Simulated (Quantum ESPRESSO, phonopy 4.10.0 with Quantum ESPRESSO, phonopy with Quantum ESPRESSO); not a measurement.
# WS2, 3 layers: zone-centre modes from displaced atoms

Is this structure of WS2, 3 layers stable at the zone centre?

Method: DFT PBEsol+D3, plane waves, GBRV ultrasoft pseudopotentials (first level), in Quantum ESPRESSO 7.5.

This is a report of a sequence of runs, with most program output left out.

**1. Starting point**

The cell holds 9 atoms: 3 W and 6 S. Its edges and angles: a = 3.155 Å, b = 3.155 Å, c = 30.460 Å, α = 90.0°, β = 90.0°, γ = 120.0°. Vacuum lies along c.

Coordinates:

```xyz
9
Lattice="1.5775 -2.7323 0.0000 1.5775 2.7323 0.0000 0.0000 0.0000 30.4600" Properties=species:S:1:pos:R:3
W     1.5775    0.9108    9.0700
W     1.5775   -0.9108   15.2300
W     1.5775    0.9108   21.3900
S     1.5775   -0.9108   10.6400
S     1.5775   -0.9108    7.5000
S     1.5775    0.9108   16.8000
S     1.5775    0.9108   13.6600
S     1.5775   -0.9108   22.9600
S     1.5775   -0.9108   19.8200
```

**2. The level's own cell, Quantum ESPRESSO PBEsol+D3**

A level has its own equilibrium cell, which is sought here; levels that aren't relaxed below take the first one's cell. Plane waves with GBRV ultrasoft potentials: the basis doesn't move with the atoms and converges with the cutoff.

relax.py

```python
import os
import numpy as np
from ase.io import read, write
from ase.calculators.espresso import Espresso, EspressoProfile
from ase.constraints import FixSymmetry
from ase.optimize import BFGS
from ase.filters import FrechetCellFilter

def calculator(label):
    return Espresso(profile=EspressoProfile(command='mpirun -n 16 pw.x -nk 16', pseudo_dir=os.path.abspath('pseudo')), directory=label,
                    pseudopotentials={'W': 'W.upf', 'S': 'S.upf'}, kpts=(9, 9, 1),
                    input_data=dict(ecutwfc=54.0, ecutrho=324.0, occupations='smearing', smearing='gaussian', degauss=0.002, conv_thr=1e-10,
                                    mixing_beta=0.7, electron_maxstep=200, tprnfor=True, tstress=True, vdw_corr='dft-d3', dftd3_version=3))

atoms = read('POSCAR')
atoms.set_constraint(FixSymmetry(atoms, symprec=1e-3))
atoms.calc = calculator('relax')
opt = BFGS(FrechetCellFilter(atoms, mask=[1, 1, 0, 0, 0, 1]), trajectory='relax.traj')
if not opt.run(fmax=0.002, steps=80):
    raise RuntimeError('relaxation not converged')
print('cell', atoms.cell.cellpar().round(4), 'volume per atom', round(atoms.get_volume() / len(atoms), 4))
```

POSCAR

```
W  S 
 1.0000000000000000
     1.5774999999999999   -2.7323101489399035    0.0000000000000000
     1.5774999999999999    2.7323101489399035    0.0000000000000000
     0.0000000000000000    0.0000000000000000   30.4600000000000009
 W   S  
   3   6
Direct
  0.3333333333333333  0.6666666666666666  0.2977675640183847
  0.6666666666666666  0.3333333333333334  0.4999999999999999
  0.3333333333333333  0.6666666666666666  0.7022324359816152
  0.6666666666666666  0.3333333333333334  0.3493105712409718
  0.6666666666666666  0.3333333333333334  0.2462245567957977
  0.3333333333333333  0.6666666666666666  0.5515430072225870
  0.3333333333333333  0.6666666666666666  0.4484569927774130
  0.6666666666666666  0.3333333333333334  0.7537754432042022
  0.6666666666666666  0.3333333333333334  0.6506894287590281
```

Started as:

```sh
$ python relax.py
```

It took 11 min on 16 MPI ranks of Arm Neoverse V2, shared host.

The steps of the relaxation:

```
step  energy less that of the first step (eV)  largest force (eV/Å)  volume (Å³)
   1                                   0.0000                0.1268       262.58
   2                                  -0.0025                0.0849       262.38
   3                                  -0.0071                0.0858       261.52
   4                                  -0.0079                0.0928       261.29
   5                                  -0.0118                0.0680       259.65
   6                                  -0.0123                0.0287       259.39
   7                                  -0.0124                0.0096       259.41
   8                                  -0.0124                0.0108       259.43
   9                                  -0.0124                0.0189       259.49
  10                                  -0.0125                0.0296       259.58
  11                                  -0.0127                0.0422       259.68
  12                                  -0.0132                0.0562       259.81
  13                                  -0.0137                0.0573       259.85
  14                                  -0.0140                0.0362       259.74
  15                                  -0.0141                0.0175       259.58
  16                                  -0.0142                0.0114       259.54
  17                                  -0.0142                0.0052       259.55
  18                                  -0.0142                0.0006       259.56
```

```
cell as run  before  after  change
      a (Å)   3.155  3.137  -0.6 %
      b (Å)   3.155  3.137  -0.6 %
```

The atoms that moved most (Å, along periodic axes as changes of fractional coordinates times the final cell, across vacuum about the mean position):

```
atom     dx     dy      dz  length
  S4  0.000  0.000   0.067   0.067
  S9  0.000  0.000  -0.067   0.067
  W1  0.000  0.000   0.067   0.067
  W3  0.000  0.000  -0.067   0.067
  S5  0.000  0.000   0.067   0.067
  S8  0.000  0.000  -0.067   0.067
```

The relaxed structure:

```cif
data_structure
_symmetry_space_group_name_H-M 'P 1'
_symmetry_Int_Tables_number 1
_cell_length_a 3.1368
_cell_length_b 3.1368
_cell_length_c 30.4600
_cell_angle_alpha 90.000
_cell_angle_beta 90.000
_cell_angle_gamma 120.000
_cell_volume 259.56
loop_
_atom_site_label
_atom_site_type_symbol
_atom_site_fract_x
_atom_site_fract_y
_atom_site_fract_z
_atom_site_occupancy
W1 W 0.33333 0.66667 0.29997 1
W2 W 0.66667 0.33333 0.50000 1
W3 W 0.33333 0.66667 0.70003 1
S4 S 0.66667 0.33333 0.35152 1
S5 S 0.66667 0.33333 0.24842 1
S6 S 0.33333 0.66667 0.55154 1
S7 S 0.33333 0.66667 0.44846 1
S8 S 0.66667 0.33333 0.75158 1
S9 S 0.66667 0.33333 0.64848 1
```

Worked out from the results:

- area per atom: 0.947 Å²

The cutoff is raised for this step, since the stress converges more slowly than the forces and a low one would shrink the cell.

**3. Forces on displaced atoms, Quantum ESPRESSO PBEsol+D3 (own cell)**

At the zone centre all cells move alike, so single atoms of the unit cell are moved, by 0.02 Å along the few directions that symmetry leaves unlike. In this tall cell the chosen directions point almost along c, so the in-plane shifts are only some thousandths of an Å and the in-plane and shear modes carry more noise.

forces.py

```python
import os
import numpy as np
from ase.io import read, write
from ase.calculators.espresso import Espresso, EspressoProfile
from glob import glob

def calculator(label):
    return Espresso(profile=EspressoProfile(command='mpirun -n 16 pw.x -nk 16', pseudo_dir=os.path.abspath('pseudo')), directory=label,
                    pseudopotentials={'W': 'W.upf', 'S': 'S.upf'}, kpts=(9, 9, 1),
                    input_data=dict(ecutwfc=40.0, ecutrho=240.0, occupations='smearing', smearing='gaussian', degauss=0.002, conv_thr=1e-10,
                                    mixing_beta=0.7, electron_maxstep=200, tprnfor=True, tstress=False, vdw_corr='dft-d3', dftd3_version=3))

forces = []
for name in sorted(glob('POSCAR-*')):
    atoms = read(name, format='vasp')
    atoms.calc = calculator(name.replace('POSCAR', 'disp'))
    forces.append(atoms.get_forces())
    print(name, 'energy', round(atoms.get_potential_energy(), 6), 'eV  largest force', round(float(abs(forces[-1]).max()), 5), 'eV/A', flush=True)
np.save('forces.npy', np.array(forces))
```

POSCAR

```
W  S 
 1.0000000000000000
     1.5684054962846155   -2.7165580064352346    0.0000000000000000
     1.5684054962846150    2.7165580064352342    0.0000000000000000
     0.0000000000000000    0.0000000000000000   30.4600000000000009
 W   S  
   3   6
Direct
  0.3333333333333333  0.6666666666666666  0.2999736000000000
  0.6666666666666666  0.3333333333333334  0.4999999999999999
  0.3333333333333333  0.6666666666666666  0.7000264000000000
  0.6666666666666666  0.3333333333333334  0.3515218000000000
  0.6666666666666666  0.3333333333333334  0.2484177000000000
  0.3333333333333333  0.6666666666666666  0.5515395000000000
  0.3333333333333333  0.6666666666666666  0.4484604999999999
  0.6666666666666666  0.3333333333333334  0.7515823000000000
  0.6666666666666666  0.3333333333333334  0.6484781999999999
```

displace.py

```python
import phonopy
from phonopy.interface.calculator import read_crystal_structure, write_supercells_with_displacements

cell, info = read_crystal_structure('POSCAR', interface_mode='vasp')
ph = phonopy.Phonopy(cell, supercell_matrix=[1, 1, 1], primitive_matrix='P')
ph.generate_displacements(distance=0.02)
write_supercells_with_displacements('vasp', ph.supercell, ph.supercells_with_displacements)
ph.save('phonopy_disp.yaml')
print(len(ph.supercells_with_displacements), 'displaced supercells of', len(ph.supercell), 'atoms')
```

Started as:

```sh
$ python displace.py
$ python forces.py
```

Wall time 8.2 min (16 MPI ranks); 2.2 h of CPU time.

The largest force components lie between 0.36 and 0.67 eV/Å. The forces are taken at 40 Ry, well under the cutoff of the relaxation, so they carry a larger basis error.

**4. Force constants by phonopy, Quantum ESPRESSO PBEsol+D3 (own cell)**

Forces over shifts give the constants, symmetry fills in the rest, and the drift of the forces is removed so that the acoustic modes vanish at Γ.

phonons.py

```python
import numpy as np
import phonopy

ph = phonopy.load('phonopy_disp.yaml', produce_fc=False, is_nac=False)
f = np.load('forces.npy')
ph.forces = f - f.mean(axis=1, keepdims=True)
ph.produce_force_constants()
ph.symmetrize_force_constants()
ph.run_qpoints([[0, 0, 0]])
print('THz', np.round(ph.qpoints.frequencies[0], 3))
ph.set_irreps([0, 0, 0], degeneracy_tolerance=0.05)
ph.show_irreps()
```

Started as:

```sh
$ python phonons.py
```

Numbers from this step:

```
highest optical zone-centre mode (no LO-TO term) : 441.1 cm⁻¹
lowest optical zone-centre mode                  : 13.8 cm⁻¹
```

No LO-TO term; unit eigenvectors of the mass-weighted matrix. Modes at Γ, with each element's share of the kinetic energy:

```
mode  frequency (cm⁻¹)  W %  S %
   1               0.0   74   26
   2               0.0   74   26
   3               0.0   74   26
   4              13.8   74   26
   5              13.8   74   26
   6              22.6   74   26
   7              24.1   74   26
   8              24.1   74   26
   9              39.1   75   25
  10             295.8    0  100
  11             295.8    0  100
  12             296.6    0  100
  13             296.6    0  100
  14             297.6    0  100
  15             297.6    0  100
  16             356.4   26   74
  17             356.4   26   74
  18             356.9   26   74
  19             356.9   26   74
  20             356.9   26   74
  21             356.9   26   74
  22             416.0    0  100
  23             417.4    0  100
  24             420.0    0  100
  25             438.5   26   74
  26             440.0   25   75
  27             441.1   25   75
```

Displacements in mode 5 (13.8 cm⁻¹), the largest set to 1:
```
W1  -1.00 -0.11  0.00
W2   0.00  0.00  0.00
W3   1.00  0.11  0.00
S4  -0.99 -0.11  0.00
S5  -1.00 -0.11  0.00
S6   0.01  0.00  0.00
S7  -0.01  0.00  0.00
S8   1.00  0.11  0.00
S9   0.99  0.11  0.00
```

Displacements in mode 23 (417.4 cm⁻¹), the largest set to 1:
```
W1   0.00  0.00 -0.01
W2   0.00  0.00  0.03
W3   0.00  0.00 -0.01
S4   0.00  0.00 -0.99
S5   0.00  0.00  1.00
S6   0.00  0.00 -0.08
S7   0.00  0.00 -0.08
S8   0.00  0.00  1.00
S9   0.00  0.00 -0.99
```

The lowest optical mode at Γ lies at 14 cm⁻¹. The 6 lowest optical modes, in which whole layers slide or breathe, lie at 14, 23, 24 and 39 cm⁻¹.

**5. Relaxing the cell, Quantum ESPRESSO LDA**

A level has its own equilibrium cell, which is sought here; levels that aren't relaxed below take the first one's cell. Plane waves with JTH PAW potentials: the basis doesn't move with the atoms and converges with the cutoff.

The potential files change with the level, under the same file names as before.

This step: DFT LDA, scalar-relativistic, plane waves, JTH PAW pseudopotentials (Quantum ESPRESSO 7.5).

Edit relax.py of step 2 so:

```diff
@@ -11,4 +11,4 @@
                     pseudopotentials={'W': 'W.upf', 'S': 'S.upf'}, kpts=(9, 9, 1),
-                    input_data=dict(ecutwfc=54.0, ecutrho=324.0, occupations='smearing', smearing='gaussian', degauss=0.002, conv_thr=1e-10,
-                                    mixing_beta=0.7, electron_maxstep=200, tprnfor=True, tstress=True, vdw_corr='dft-d3', dftd3_version=3))
+                    input_data=dict(ecutwfc=54.0, ecutrho=270.0, occupations='smearing', smearing='gaussian', degauss=0.002, conv_thr=1e-10,
+                                    mixing_beta=0.7, electron_maxstep=200, tprnfor=True, tstress=True))
```

POSCAR is that of step 3.

Started as:

```sh
$ python relax.py
```

The job ended after 7.6 min (16 MPI ranks).

The steps of the relaxation:

```
step  energy less that of the first step (eV)  largest force (eV/Å)  volume (Å³)
   1                                   0.0000                0.2930       259.56
   2                                  -0.0059                0.1901       259.39
   3                                  -0.0115                0.0265       258.94
   4                                  -0.0116                0.0188       258.88
   5                                  -0.0124                0.0655       258.32
   6                                  -0.0126                0.0532       258.07
   7                                  -0.0127                0.0100       257.87
   8                                  -0.0127                0.0031       257.88
   9                                  -0.0127                0.0027       257.89
  10                                  -0.0127                0.0046       257.89
  11                                  -0.0127                0.0061       257.89
  12                                  -0.0127                0.0059       257.90
  13                                  -0.0128                0.0106       257.90
  14                                  -0.0128                0.0145       257.89
  15                                  -0.0128                0.0179       257.88
  16                                  -0.0128                0.0152       257.87
  17                                  -0.0128                0.0078       257.88
  18                                  -0.0128                0.0023       257.90
  19                                  -0.0128                0.0006       257.91
```

```
cell as run  before  after  change
      a (Å)   3.137  3.127  -0.3 %
      b (Å)   3.137  3.127  -0.3 %
```

The atoms that moved most (Å, along periodic axes as changes of fractional coordinates times the final cell, across vacuum about the mean position):

```
atom     dx     dy      dz  length
  S8  0.000  0.000  -0.026   0.026
  S5  0.000  0.000   0.026   0.026
  W3  0.000  0.000  -0.015   0.015
  W1  0.000  0.000   0.015   0.015
  S7  0.000  0.000   0.008   0.008
  S6  0.000  0.000  -0.008   0.008
  S4  0.000  0.000   0.007   0.007
  S9  0.000  0.000  -0.007   0.007
```

The relaxed structure:

```xyz
9
Lattice="1.5634 -2.7079 0.0000 1.5634 2.7079 0.0000 0.0000 0.0000 30.4600" Properties=species:S:1:pos:R:3
W     1.5634    0.9026    9.1524
W     1.5634   -0.9026   15.2300
W     1.5634    0.9026   21.3076
S     1.5634   -0.9026   10.7145
S     1.5634   -0.9026    7.5929
S     1.5634    0.9026   16.7919
S     1.5634    0.9026   13.6681
S     1.5634   -0.9026   22.8671
S     1.5634   -0.9026   19.7455
```

Worked out from the results:

```
area per atom : 0.941 Å²
```

The cutoff is raised for this step, since the stress converges more slowly than the forces and a low one would shrink the cell.

**6. Forces on displaced atoms, Quantum ESPRESSO LDA (own cell)**

In this tall cell the chosen directions point almost along c, so the in-plane shifts are only some thousandths of an Å and the in-plane and shear modes carry more noise.

Edit forces.py of step 3 so:

```diff
@@ -9,4 +9,4 @@
                     pseudopotentials={'W': 'W.upf', 'S': 'S.upf'}, kpts=(9, 9, 1),
-                    input_data=dict(ecutwfc=40.0, ecutrho=240.0, occupations='smearing', smearing='gaussian', degauss=0.002, conv_thr=1e-10,
-                                    mixing_beta=0.7, electron_maxstep=200, tprnfor=True, tstress=False, vdw_corr='dft-d3', dftd3_version=3))
+                    input_data=dict(ecutwfc=40.0, ecutrho=200.0, occupations='smearing', smearing='gaussian', degauss=0.002, conv_thr=1e-10,
+                                    mixing_beta=0.7, electron_maxstep=200, tprnfor=True, tstress=False))
```

POSCAR

```
W  S 
 1.0000000000000000
     1.5634183993394992   -2.7079201011440213    0.0000000000000000
     1.5634183993394992    2.7079201011440213    0.0000000000000000
     0.0000000000000000    0.0000000000000000   30.4600000000000009
 W   S  
   3   6
Direct
  0.3333333333333333  0.6666666666666666  0.3004728000000000
  0.6666666666666666  0.3333333333333333  0.4999999999999999
  0.3333333333333333  0.6666666666666666  0.6995272000000000
  0.6666666666666666  0.3333333333333333  0.3517576000000000
  0.6666666666666666  0.3333333333333333  0.2492739000000000
  0.3333333333333333  0.6666666666666666  0.5512758999999999
  0.3333333333333333  0.6666666666666666  0.4487241000000000
  0.6666666666666666  0.3333333333333333  0.7507261000000000
  0.6666666666666666  0.3333333333333333  0.6482423999999999
```

displace.py is that of step 3.

Started as:

```sh
$ python displace.py
$ python forces.py
```

It took 6.6 min on 16 MPI ranks.

The largest force components lie between 0.36 and 0.68 eV/Å. The forces are taken at 40 Ry, well under the cutoff of the relaxation, so they carry a larger basis error.

(Continued in part 2 of 2.)

[Host names and launcher messages were left out of these logs when they were recorded.]

[Logs are printed without paths, hosts, clocks, repeated set-up lines and the standing remarks that a program may print on its own settings, such as how far it seeks lower states.]

[Hosts, paths, dates, database ids (printed as entryN), source tags and the programs' standing remarks are cut or masked in the printed files.]
